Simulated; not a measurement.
Computed results, one entry a study.

```
Ag(111) / 4.5 Å / 3 layers Au(111) / 5.5 Å / Ag(111): current against voltage
1.0
     2.88938    0.00000    0.00000
    -1.44469    2.50228    0.00000
     0.00000    0.00000   75.87422
Ag Au
22 3
Direct
  0.00000 0.00000 0.09226
  0.33333 0.66667 0.12335
  0.66667 0.33333 0.15444
  0.00000 0.00000 0.18554
  0.33333 0.66667 0.21663
  0.66667 0.33333 0.24772
  0.00000 0.00000 0.27882
  0.33333 0.66667 0.30991
  0.66667 0.33333 0.34100
  0.00000 0.00000 0.37210
  0.33333 0.66667 0.40319
  0.00000 0.00000 0.59681
  0.33333 0.66667 0.62790
  0.66667 0.33333 0.65900
  0.00000 0.00000 0.69009
  0.33333 0.66667 0.72118
  0.66667 0.33333 0.75228
  0.00000 0.00000 0.78337
  0.33333 0.66667 0.81446
  0.66667 0.33333 0.84556
  0.00000 0.00000 0.87665
  0.33333 0.66667 0.90774
  0.66667 0.33333 0.46250
  0.00000 0.00000 0.49341
  0.33333 0.66667 0.52432
# method: plane-wave DFT, PBE, PAW files; density and current solved under bias between two reservoirs (Landauer), atoms on ideal sites
# program: unnamed code
# settings of one run: cutoff 420 eV, 8×8×1 k-mesh, Fermi-Dirac occupations, smearing width 0.1 eV, lead face Ag(111), film Au(111), film layers 3, gap left 4.5 Å, gap right 5.5 Å
# cost: 2 runs, 12 min in all on 4 threads of Arm Neoverse V2, shared host (the runs of this entry)
# notes: The program’s warnings: xc potential rough in thin density. On every other k-point the current with the probe differs by up to 8.7 % (at 0.5 V), a sign, though no proof, that the mesh serves. Spin-orbit coupling is left out, which matters for Au.
# conductance at 0 V, with the probe: 1.5e13 S/m²
# current density at 0.5 V, with the probe: 7.72e12 A/m²
# voltage drop at 0.5 V, with the probe: 0.491 V
```

[Logs are printed without paths, hosts, clocks, repeated set-up lines and the standing remarks that a program may print on its own settings, such as how far it seeks lower states.]

[Hosts, paths, dates, database ids (printed as entryN), source tags and the programs' standing remarks are cut or masked in the printed files.]
